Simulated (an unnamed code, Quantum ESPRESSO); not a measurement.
# Screening and band shifts of honeycomb SiC, 1 layer, part 3 of 6

Aim: how honeycomb SiC, 1 layer screens a field along its normal, and what the field does to its bands.

Quantum ESPRESSO 7.5; plane-wave DFT, RPBE, GBRV ultrasoft pseudopotentials made under PBE; geometry and cross-check by the unnamed code with PAW datasets.

So far. Step 3 (SCF with pw.x: no field): The run needed 12 iterations to bring the estimated error under 1e-09 Ry. Step 4 (Potential by pp.x): The vacuum is flat to 0.1 meV/Å, so its level is well defined. Inside the slab the curve depends on the local part of the pseudopotentials; only the vacuum level has a meaning of its own.

## (5) Band structure: no field

The density is frozen and the levels are solved along a path.

Input file f0.bands.in:

```
&control
  prefix = 'f0.bands'
  outdir = './out'
  pseudo_dir = './pseudo'
  calculation = 'bands'
  tefield = .true.
  dipfield = .true.
/
&system
  ibrav = 0
  nat = 2
  ntyp = 2
  ecutwfc = 40
  ecutrho = 200
  input_dft = 'rpbe'
  occupations = 'smearing'
  smearing = 'fd'
  degauss = 0.004
  edir = 3
  emaxpos = 0.97
  eopreg = 0.04
  eamp = 0.0
  nbnd = 10
/
&electrons
  conv_thr = 1e-07
  mixing_beta = 0.4
  electron_maxstep = 120
  mixing_mode = 'local-TF'
/
ATOMIC_SPECIES
  C   12.0110  c_pbe_v1.2.uspp.F.UPF
  Si  28.0850  si_pbe_v1.uspp.F.UPF
CELL_PARAMETERS angstrom
  3.09662585152473 0.00000000000000 0.00000000000000
  -1.54831292576236 2.68175665343603 -0.00000000000000
  0.00000000000000 -0.00000000000000 17.00000000000000
ATOMIC_POSITIONS crystal
  C   0.666666666667 0.333333333333 0.499999292395
  Si  0.333333333333 0.666666666667 0.500000707605
K_POINTS crystal_b
4
  0.0000000000 0.0000000000 0.0000000000 14
  0.5000000000 0.0000000000 0.0000000000 14
  0.3333333333 0.3333333333 0.0000000000 14
  0.0000000000 0.0000000000 0.0000000000 1
```

Started as:

```sh
> cp -r out/f0.save out/f0.bands.save
> cp out/f0.xml out/f0.bands.xml
> OMP_NUM_THREADS=1 mpirun -n 2 pw.x -nk 2 -in f0.bands.in > f0.bands.out
```

The log of the run:

```text
[banner, memory and clock lines left out]
Program PWSCF v.7.5 starts

          URL

     Presently no symmetry can be used with electric field

     IMPORTANT: XC functional enforced from input :
     Exchange-correlation= RPBE
                           (   1   4  44   4   0   0   0)
     Any further DFT definition will be discarded
     Please, verify this is what you really want

     Atomic positions and unit cell read from directory:
     ./out/f0.bands.save/

     G-vector sticks info

     bravais-lattice index     =            0
     lattice parameter (alat)  =       5.8518  a.u.
     unit-cell volume          =     952.6944 (a.u.)^3
     number of atoms/cell      =            2
     number of atomic types    =            2
     number of electrons       =         8.00
     number of Kohn-Sham states=           10
     kinetic-energy cutoff     =      40.0000  Ry
     charge density cutoff     =     200.0000  Ry
     Exchange-correlation= RPBE
                           (   1   4  44   4   0   0   0)

     celldm(1)=   5.851775  celldm(2)=   0.000000  celldm(3)=   0.000000
     celldm(4)=   0.000000  celldm(5)=   0.000000  celldm(6)=   0.000000

     crystal axes: (cart. coord. in units of alat)
               a(1) = (   1.000000   0.000000   0.000000 )
               a(2) = (  -0.500000   0.866025  -0.000000 )
               a(3) = (   0.000000  -0.000000   5.489846 )

     reciprocal axes: (cart. coord. in units 2 pi/alat)
               b(1) = (  1.000000  0.577350  0.000000 )
               b(2) = ( -0.000000  1.154701  0.000000 )
               b(3) = ( -0.000000  0.000000  0.182154 )

     PseudoPot. # 1 for C  read from file:
     ./pseudo/c_pbe_v1.2.uspp.F.UPF
     Pseudo is Ultrasoft + core correction, Zval =  4.0
     Generated by new atomic code, or converted to UPF format
     Using radial grid of  721 points,  4 beta functions with:
                l(1) =   0
                l(2) =   0
                l(3) =   1
                l(4) =   1
     Q(r) pseudized with  8 coefficients,  rinner =    1.100   1.100   1.100

     PseudoPot. # 2 for Si read from file:
     ./pseudo/si_pbe_v1.uspp.F.UPF
     Pseudo is Ultrasoft + core correction, Zval =  4.0
     Generated by new atomic code, or converted to UPF format
     Using radial grid of  899 points,  6 beta functions with:
                l(1) =   0
                l(2) =   0
                l(3) =   1
                l(4) =   1
                l(5) =   2
                l(6) =   2
     Q(r) pseudized with  8 coefficients,  rinner =    0.900   0.900   0.900
                                                       0.900   0.900

     atomic species   valence    mass     pseudopotential
     C                 4.00    12.01100     C ( 1.00)
     Si                4.00    28.08500     Si( 1.00)

     No symmetry found

   Cartesian axes

     site n.     atom                  positions (alat units)
         1        C      tau(   1) = (   0.5000000   0.2886751   2.7449193  )
         2        Si     tau(   2) = (  -0.0000000   0.5773503   2.7449270  )

     number of k points=    43  Fermi-Dirac smearing, width (Ry)=  0.0040
                       cart. coord. in units 2pi/alat
        k(    1) = (   0.0000000   0.0000000   0.0000000), wk =   0.0465116
        k(    2) = (   0.0357143   0.0206197   0.0000000), wk =   0.0465116
        k(    3) = (   0.0714286   0.0412393   0.0000000), wk =   0.0465116
        k(    4) = (   0.1071429   0.0618590   0.0000000), wk =   0.0465116
        k(    5) = (   0.1428571   0.0824786   0.0000000), wk =   0.0465116
        k(    6) = (   0.1785714   0.1030983   0.0000000), wk =   0.0465116
        k(    7) = (   0.2142857   0.1237179   0.0000000), wk =   0.0465116
        k(    8) = (   0.2500000   0.1443376   0.0000000), wk =   0.0465116
        k(    9) = (   0.2857143   0.1649572   0.0000000), wk =   0.0465116
        k(   10) = (   0.3214286   0.1855769   0.0000000), wk =   0.0465116
        k(   11) = (   0.3571429   0.2061965   0.0000000), wk =   0.0465116
        k(   12) = (   0.3928571   0.2268162   0.0000000), wk =   0.0465116
        k(   13) = (   0.4285714   0.2474358   0.0000000), wk =   0.0465116
        k(   14) = (   0.4642857   0.2680555   0.0000000), wk =   0.0465116
        k(   15) = (   0.5000000   0.2886751   0.0000000), wk =   0.0465116
        k(   16) = (   0.4880952   0.3092948   0.0000000), wk =   0.0465116
        k(   17) = (   0.4761905   0.3299144   0.0000000), wk =   0.0465116
        k(   18) = (   0.4642857   0.3505341   0.0000000), wk =   0.0465116
        k(   19) = (   0.4523810   0.3711537   0.0000000), wk =   0.0465116
        k(   20) = (   0.4404762   0.3917734   0.0000000), wk =   0.0465116
        k(   21) = (   0.4285714   0.4123930   0.0000000), wk =   0.0465116
        k(   22) = (   0.4166667   0.4330127   0.0000000), wk =   0.0465116
        k(   23) = (   0.4047619   0.4536324   0.0000000), wk =   0.0465116
        k(   24) = (   0.3928571   0.4742520   0.0000000), wk =   0.0465116
        k(   25) = (   0.3809524   0.4948717   0.0000000), wk =   0.0465116
        k(   26) = (   0.3690476   0.5154913   0.0000000), wk =   0.0465116
        k(   27) = (   0.3571429   0.5361110   0.0000000), wk =   0.0465116
        k(   28) = (   0.3452381   0.5567306   0.0000000), wk =   0.0465116
        k(   29) = (   0.3333333   0.5773503   0.0000000), wk =   0.0465116
        k(   30) = (   0.3095238   0.5361110   0.0000000), wk =   0.0465116
        k(   31) = (   0.2857143   0.4948717   0.0000000), wk =   0.0465116
        k(   32) = (   0.2619048   0.4536324   0.0000000), wk =   0.0465116
        k(   33) = (   0.2380952   0.4123930   0.0000000), wk =   0.0465116
        k(   34) = (   0.2142857   0.3711537   0.0000000), wk =   0.0465116
        k(   35) = (   0.1904762   0.3299144   0.0000000), wk =   0.0465116
        k(   36) = (   0.1666667   0.2886751   0.0000000), wk =   0.0465116
        k(   37) = (   0.1428571   0.2474358   0.0000000), wk =   0.0465116
        k(   38) = (   0.1190476   0.2061965   0.0000000), wk =   0.0465116
        k(   39) = (   0.0952381   0.1649572   0.0000000), wk =   0.0465116
        k(   40) = (   0.0714286   0.1237179   0.0000000), wk =   0.0465116
        k(   41) = (   0.0476190   0.0824786   0.0000000), wk =   0.0465116
        k(   42) = (   0.0238095   0.0412393   0.0000000), wk =   0.0465116
        k(   43) = (   0.0000000   0.0000000   0.0000000), wk =   0.0465116

     Dense  grid:    45535 G-vectors     FFT dimensions: (  27,  27, 150)

     Smooth grid:    32583 G-vectors     FFT dimensions: (  24,  24, 135)

     The potential is recalculated from file :
     ./out/f0.bands.save/charge-density

     negative rho (up, down):  4.954E-04 0.000E+00

     Adding external electric field

     Computed dipole along edir(3) :
        Dipole                0.0000 Ry au,          0.0000 Debye
        Dipole field          0.0000 Ry au,

        Potential amp.       -0.0000 Ry
        Total length         30.8403 bohr

     Starting wfcs are    8 randomized atomic wfcs +    2 random wfcs

     Band Structure Calculation
     Davidson diagonalization with overlap
     c_bands:  1 eigenvalues not converged
     c_bands:  1 eigenvalues not converged
     c_bands:  1 eigenvalues not converged
     c_bands:  1 eigenvalues not converged

     ethr =  1.25E-09,  avg # of iterations = 71.5

     End of band structure calculation

          k = 0.0000 0.0000 0.0000 (  4031 PWs)   bands (ev):

   -16.4857  -6.5485  -4.1560  -4.1560   0.2479   1.7074   1.8594   3.1195
     3.4553   4.7025

          k = 0.0357 0.0206 0.0000 (  4027 PWs)   bands (ev):

   -16.4648  -6.5266  -4.2531  -4.1819   0.2843   1.7319   1.8881   3.1565
     3.4763   4.6467

          k = 0.0714 0.0412 0.0000 (  4029 PWs)   bands (ev):

   -16.4020  -6.4609  -4.5290  -4.2568   0.3866   1.8050   1.9723   3.2531
     3.5375   4.4999

          k = 0.1071 0.0619 0.0000 (  4022 PWs)   bands (ev):

   -16.2979  -6.3519  -4.9470  -4.3728   0.5399   1.9251   2.1081   3.3585
     3.6323   4.3374

          k = 0.1429 0.0825 0.0000 (  4032 PWs)   bands (ev):

   -16.1530  -6.2002  -5.4666  -4.5188   0.7299   2.0884   2.2893   3.3758
     3.7419   4.2882

          k = 0.1786 0.1031 0.0000 (  4026 PWs)   bands (ev):

   -15.9683  -6.0528  -6.0069  -4.6831   0.9432   2.2850   2.5023   3.2711
     3.8143   4.4281

          k = 0.2143 0.1237 0.0000 (  4042 PWs)   bands (ev):

   -15.7455  -6.6786  -5.7737  -4.8547   1.1594   2.4823   2.6931   3.1966
     3.7481   4.6945

          k = 0.2500 0.1443 0.0000 (  4046 PWs)   bands (ev):

   -15.4867  -7.3228  -5.5030  -5.0241   1.3395   2.5569   2.7648   3.3582
     3.6013   5.0311

          k = 0.2857 0.1650 0.0000 (  4072 PWs)   bands (ev):

   -15.1952  -7.9686  -5.1984  -5.1835   1.4269   2.2936   2.8578   3.6968
     3.7027   5.4118

          k = 0.3214 0.1856 0.0000 (  4080 PWs)   bands (ev):

   -14.8764  -8.6006  -5.3270  -4.8661   1.4052   1.7942   3.0993   4.0282
     4.1322   5.7877

          k = 0.3571 0.2062 0.0000 (  4092 PWs)   bands (ev):

   -14.5389  -9.2028  -5.4497  -4.5156   1.2348   1.3221   3.4704   4.4700
     4.6221   6.2236

          k = 0.3929 0.2268 0.0000 (  4100 PWs)   bands (ev):

   -14.1981  -9.7544  -5.5484  -4.1642   0.6940   1.2272   3.9264   4.9786
     5.1639   6.6850

          k = 0.4286 0.2474 0.0000 (  4086 PWs)   bands (ev):

   -13.8822 -10.2234  -5.6205  -3.8422   0.2261   1.1477   4.4316   5.5348
     5.7463   6.8507

          k = 0.4643 0.2681 0.0000 (  4080 PWs)   bands (ev):

   -13.6421 -10.5563  -5.6643  -3.6014  -0.1057   1.0963   4.9322   6.1105
     6.2590   6.6828

          k = 0.5000 0.2887 0.0000 (  4084 PWs)   bands (ev):

   -13.5488 -10.6807  -5.6791  -3.5091  -0.2289   1.0786   5.2140   6.1943
     6.5064   7.0687

          k = 0.4881 0.3093 0.0000 (  4090 PWs)   bands (ev):

   -13.5437 -10.6750  -5.7179  -3.5033  -0.2265   1.1256   5.2198   6.2037
     6.4971   7.0771

          k = 0.4762 0.3299 0.0000 (  4086 PWs)   bands (ev):

   -13.5287 -10.6579  -5.8306  -3.4859  -0.2195   1.2626   5.2370   6.2320
     6.4629   7.1009

          k = 0.4643 0.3505 0.0000 (  4100 PWs)   bands (ev):

   -13.5039 -10.6298  -6.0071  -3.4572  -0.2086   1.4789   5.2655   6.2793
     6.3849   7.1267

          k = 0.4524 0.3712 0.0000 (  4100 PWs)   bands (ev):

   -13.4697 -10.5910  -6.2342  -3.4175  -0.1948   1.7597   5.3047   6.2382
     6.3458   7.1643

          k = 0.4405 0.3918 0.0000 (  4084 PWs)   bands (ev):

   -13.4267 -10.5423  -6.4974  -3.3675  -0.1797   2.0886   5.3543   6.0147
     6.4318   7.2151

          k = 0.4286 0.4124 0.0000 (  4094 PWs)   bands (ev):

   -13.3759 -10.4848  -6.7833  -3.3083  -0.1651   2.4491   5.4135   5.7365
     6.5375   7.2842

          k = 0.4167 0.4330 0.0000 (  4096 PWs)   bands (ev):

   -13.3183 -10.4199  -7.0797  -3.2410  -0.1535   2.8247   5.4367   5.4820
     6.6630   7.3748

          k = 0.4048 0.4536 0.0000 (  4082 PWs)   bands (ev):

   -13.2557 -10.3500  -7.3751  -3.1675  -0.1473   3.1986   5.1425   5.5595
     6.8080   7.4872

          k = 0.3929 0.4743 0.0000 (  4086 PWs)   bands (ev):

   -13.1901 -10.2783  -7.6583  -3.0904  -0.1488   3.5523   4.8724   5.6465
     6.9708   7.6203

          k = 0.3810 0.4949 0.0000 (  4076 PWs)   bands (ev):

   -13.1246 -10.2094  -7.9174  -3.0130  -0.1593   3.8664   4.6396   5.7434
     7.1467   7.7724

          k = 0.3690 0.5155 0.0000 (  4086 PWs)   bands (ev):

   -13.0632 -10.1496  -8.1390  -2.9401  -0.1782   4.1217   4.4531   5.8485
     7.3255   7.9417

          k = 0.3571 0.5361 0.0000 (  4068 PWs)   bands (ev):

   -13.0108 -10.1058  -8.3085  -2.8779  -0.2023   4.3043   4.3186   5.9536
     7.4865   8.1251

          k = 0.3452 0.5567 0.0000 (  4072 PWs)   bands (ev):

   -12.9740 -10.0826  -8.4134  -2.8341  -0.2244   4.2386   4.4093   6.0387
     7.5993   8.3162

          k = 0.3333 0.5774 0.0000 (  4086 PWs)   bands (ev):

   -12.9600 -10.0772  -8.4479  -2.8176  -0.2343   4.2125   4.4420   6.0739
     7.6391   8.4394

          k = 0.3095 0.5361 0.0000 (  4082 PWs)   bands (ev):

   -13.0282 -10.0643  -8.3311  -2.8962  -0.1735   4.3076   4.3345   5.9086
     7.4301   7.8076

          k = 0.2857 0.4949 0.0000 (  4088 PWs)   bands (ev):

   -13.2431  -9.9480  -8.0475  -3.1354   0.0375   4.0666   4.5590   5.4946
     6.8096   6.9939

          k = 0.2619 0.4536 0.0000 (  4082 PWs)   bands (ev):

   -13.5761  -9.6859  -7.6710  -3.4945   0.3913   3.6996   4.8871   5.0070
     6.0968   6.2835

          k = 0.2381 0.4124 0.0000 (  4094 PWs)   bands (ev):

   -13.9725  -9.2992  -7.2415  -3.9144   0.8499   3.2741   4.5468   5.0135
     5.4116   5.9139

          k = 0.2143 0.3712 0.0000 (  4096 PWs)   bands (ev):

   -14.3872  -8.8194  -6.7839  -4.3503   1.3743   2.8217   4.1521   4.6185
     4.7860   5.8589

          k = 0.1905 0.3299 0.0000 (  4086 PWs)   bands (ev):

   -14.7913  -8.2708  -6.3175  -4.7740   1.9208   2.3693   3.8195   4.1290
     4.2484   5.3882

          k = 0.1667 0.2887 0.0000 (  4062 PWs)   bands (ev):

   -15.1676  -7.6718  -5.8609  -5.1683   1.9379   2.4031   3.4859   3.7488
     3.8704   4.9693

          k = 0.1429 0.2474 0.0000 (  4068 PWs)   bands (ev):

   -15.5057  -7.0389  -5.5224  -5.4328   1.5418   2.6001   3.1059   3.6609
     3.6959   4.6109

          k = 0.1190 0.2062 0.0000 (  4048 PWs)   bands (ev):

   -15.7990  -6.3900  -5.8296  -5.0505   1.1893   2.4464   2.7447   3.6365
     3.8028   4.3371

          k = 0.0952 0.1650 0.0000 (  4032 PWs)   bands (ev):

   -16.0433  -6.0854  -5.7485  -4.7284   0.8845   2.2080   2.4366   3.5831
     3.8008   4.2131

          k = 0.0714 0.1237 0.0000 (  4036 PWs)   bands (ev):

   -16.2356  -6.2867  -5.1481  -4.4761   0.6299   1.9959   2.1903   3.4544
     3.6837   4.2854

          k = 0.0476 0.0825 0.0000 (  4029 PWs)   bands (ev):

   -16.3742  -6.4318  -4.6379  -4.2971   0.4299   1.8372   2.0094   3.2953
     3.5638   4.4633

          k = 0.0238 0.0412 0.0000 (  4031 PWs)   bands (ev):

   -16.4578  -6.5193  -4.2843  -4.1910   0.2962   1.7401   1.8975   3.1685
     3.4832   4.6320

          k = 0.0000 0.0000 0.0000 (  4031 PWs)   bands (ev):

   -16.4857  -6.5485  -4.1560  -4.1560   0.2479   1.7074   1.8594   3.1195
     3.4553   4.7025

     XML data file, pseudopotentials, collected wavefunctions

Note: The following floating-point exceptions are signalling: IEEE_UNDERFLOW_FLAG IEEE_DENORMAL
Note: The following floating-point exceptions are signalling: IEEE_UNDERFLOW_FLAG IEEE_DENORMAL
```

Hardware: 2 MPI ranks of AMD EPYC 7R13 (Zen 3), shared host.

Numbers from this step:

| Quantity | Value |
| --- | --- |
| conduction bottom, on the run's zero | -0.2343 eV |

Band numbers count within the set of bands kept for display. The electronic bands at the labelled points (eV, zero at the highest filled level of the SCF mesh; v1 is the highest filled band, c1 the lowest empty one):

| point | v3 | v2 | v1 | c1 | c2 | c3 | c4 |
| --- | --- | --- | --- | --- | --- | --- | --- |
| Γ | -3.73 | -1.34 | -1.34 | 3.07 | 4.53 | 4.68 | 5.94 |
| halfway | -4.51 | -2.69 | -2.21 | 4.16 | 5.37 | 5.58 | 6.18 |
| M | -7.86 | -2.86 | -0.69 | 2.59 | 3.90 | 8.03 | 9.01 |
| halfway | -7.60 | -4.26 | -0.42 | 2.66 | 5.64 | 8.25 | 8.30 |
| K | -7.26 | -5.63 | 0.00 | 2.58 | 7.03 | 7.26 | 8.89 |
| halfway | -4.85 | -3.04 | -2.35 | 4.76 | 5.22 | 6.30 | 6.57 |
| Γ | -3.73 | -1.34 | -1.34 | 3.07 | 4.53 | 4.68 | 5.94 |

The electronic bands as a text plot (rows in eV, shown from -7.9 to 6.3 only):

```
    6.0 |+++++++++++ ++             +          ++     ++   ++++++
    5.4 |     +++++++             ++             ++++++++++
    4.8 |+++++++     ++         ++                 +++   ++++++++
    4.2 |        ++++++++++   ++                 ++   +++
    3.6 |    ++++       ++ +++                 ++        ++++
    3.0 |++++             +                 +++              ++++
    2.4 |                  +++++++++++++++++
    1.9 |
    1.3 |
    0.7 |
    0.1 |                             ******
   -0.5 |                  ***********      ***
   -1.1 |**             ***                    **             ***
   -1.7 | *******      *                         ***     *******
   -2.3 |    *   ******                             **  *  **
   -2.9 |     ** ***   *********                    *******
   -3.4 |********               **                 *    *********
   -4.0 |        **               **             **   **
   -4.6 |          *                **        ***   **
   -5.2 |           *                 **    **     *
   -5.8 |            **                 ****     **
   -6.4 |              *                       **
   -7.0 |               **              *******
   -7.6 |                 **************
         Γ                   M           K                      Γ
```

Along this path the valence top lies at K and the conduction bottom at K.

## (6) SCF with pw.x: field 0.1 V/Å

eamp is the field in Hartree atomic units (1 a.u. = 51.42 V/Å). With dipfield on, it is the field in the vacuum beside an isolated sheet. The run starts from the density of the one before.

Input file f1.in:

```
&control
  prefix = 'f1'
  outdir = './out'
  pseudo_dir = './pseudo'
  calculation = 'scf'
  tprnfor = .true.
  tefield = .true.
  dipfield = .true.
/
&system
  ibrav = 0
  nat = 2
  ntyp = 2
  ecutwfc = 40
  ecutrho = 200
  input_dft = 'rpbe'
  occupations = 'smearing'
  smearing = 'fd'
  degauss = 0.004
  edir = 3
  emaxpos = 0.97
  eopreg = 0.04
  eamp = 0.00194469
/
&electrons
  conv_thr = 1e-09
  mixing_beta = 0.4
  electron_maxstep = 120
  mixing_mode = 'plain'
  startingpot = 'file'
/
ATOMIC_SPECIES
  C   12.0110  c_pbe_v1.2.uspp.F.UPF
  Si  28.0850  si_pbe_v1.uspp.F.UPF
CELL_PARAMETERS angstrom
  3.09662585152473 0.00000000000000 0.00000000000000
  -1.54831292576236 2.68175665343603 -0.00000000000000
  0.00000000000000 -0.00000000000000 17.00000000000000
ATOMIC_POSITIONS crystal
  C   0.666666666667 0.333333333333 0.499999292395
  Si  0.333333333333 0.666666666667 0.500000707605
K_POINTS automatic
  12 12 1 0 0 0
```

Started as:

```sh
> cp -r out/f0.save out/f1.save
> OMP_NUM_THREADS=1 mpirun -n 2 pw.x -nk 2 -in f1.in > f1.out
```

The log of the run:

```text
[banner, memory and clock lines left out]
Program PWSCF v.7.5 starts
[...]
number of electrons       =         8.00
     number of Kohn-Sham states=            8
     kinetic-energy cutoff     =      40.0000  Ry
     charge density cutoff     =     200.0000  Ry
[...]
number of k points=    74  Fermi-Dirac smearing, width (Ry)=  0.0040
[...]
Dense  grid:    45535 G-vectors     FFT dimensions: (  27,  27, 150)
[...]
The initial density is read from file :
[...]
negative rho (up, down):  4.954E-04 0.000E+00
[...]
Starting wfcs are    8 randomized atomic wfcs
[...]
negative rho (up, down):  4.955E-04 0.000E+00
[...]
estimated scf accuracy    <       0.00046906 Ry
[...]
negative rho (up, down):  4.957E-04 0.000E+00
[...]
estimated scf accuracy    <       0.00012303 Ry
[...]
negative rho (up, down):  4.958E-04 0.000E+00
[...]
estimated scf accuracy    <       0.00000058 Ry
[...]
negative rho (up, down):  4.956E-04 0.000E+00
[...]
estimated scf accuracy    <       0.00000024 Ry
[...]
negative rho (up, down):  4.955E-04 0.000E+00
[...]
estimated scf accuracy    <          8.4E-09 Ry
[...]
negative rho (up, down):  4.954E-04 0.000E+00
[...]
estimated scf accuracy    <          1.6E-09 Ry
[...]
negative rho (up, down):  4.953E-04 0.000E+00
[...]
Computed dipole along edir(3) :
        Dipole                0.0237 Ry au,          0.0602 Debye
        Dipole field          0.0003 Ry au,
        E field amplitude [Ha a.u.]:  1.9447E-03
        Potential amp.        0.1007 Ry
        Total length         30.8403 bohr
[...]
the Fermi energy is    -1.4752 ev
!    total energy              =     -21.06673219 Ry
     estimated scf accuracy    <          8.2E-11 Ry
     smearing contrib. (-TS)   =      -0.00000000 Ry
     internal energy E=F+TS    =     -21.06673219 Ry
[...]
one-electron contribution =    -111.41660623 Ry
     hartree contribution      =      57.20831821 Ry
     xc contribution           =      -7.98638004 Ry
     ewald contribution        =      41.12802063 Ry
     electric field correction =      -0.00008475 Ry
     convergence has been achieved in   7 iterations
     negative rho (up, down):  4.953E-04 0.000E+00
[...]
Total force =     0.001290     Total SCF correction =     0.000022
[...]
```

Numbers from this step:

| Property | Result |
| --- | --- |
| free energy | -286.6275 eV |
| Fermi energy | -1.475 eV |
| dipole along the normal | 0.01253 e·Å |
| valence top, on the run's zero | -2.804 eV |
| conduction bottom, on the run's zero | -0.2206 eV |

The dipole goes from 0.0000 to 0.0125 e Å, 0.1253 e Å per V/Å.

(Continued in part 4 of 6.)

[Logs are printed without paths, hosts, clocks, repeated set-up lines and the standing remarks that a program may print on its own settings, such as how far it seeks lower states.]

[Hosts, paths, dates, database ids (printed as entryN), source tags and the programs' standing remarks are cut or masked in the printed files.]

[Maps of the electrostatic potential energy from the unnamed code leave out the sawtooth potential of an applied field or a dipole correction, so their vacuum need not be flat; planar profiles and work functions include it.]
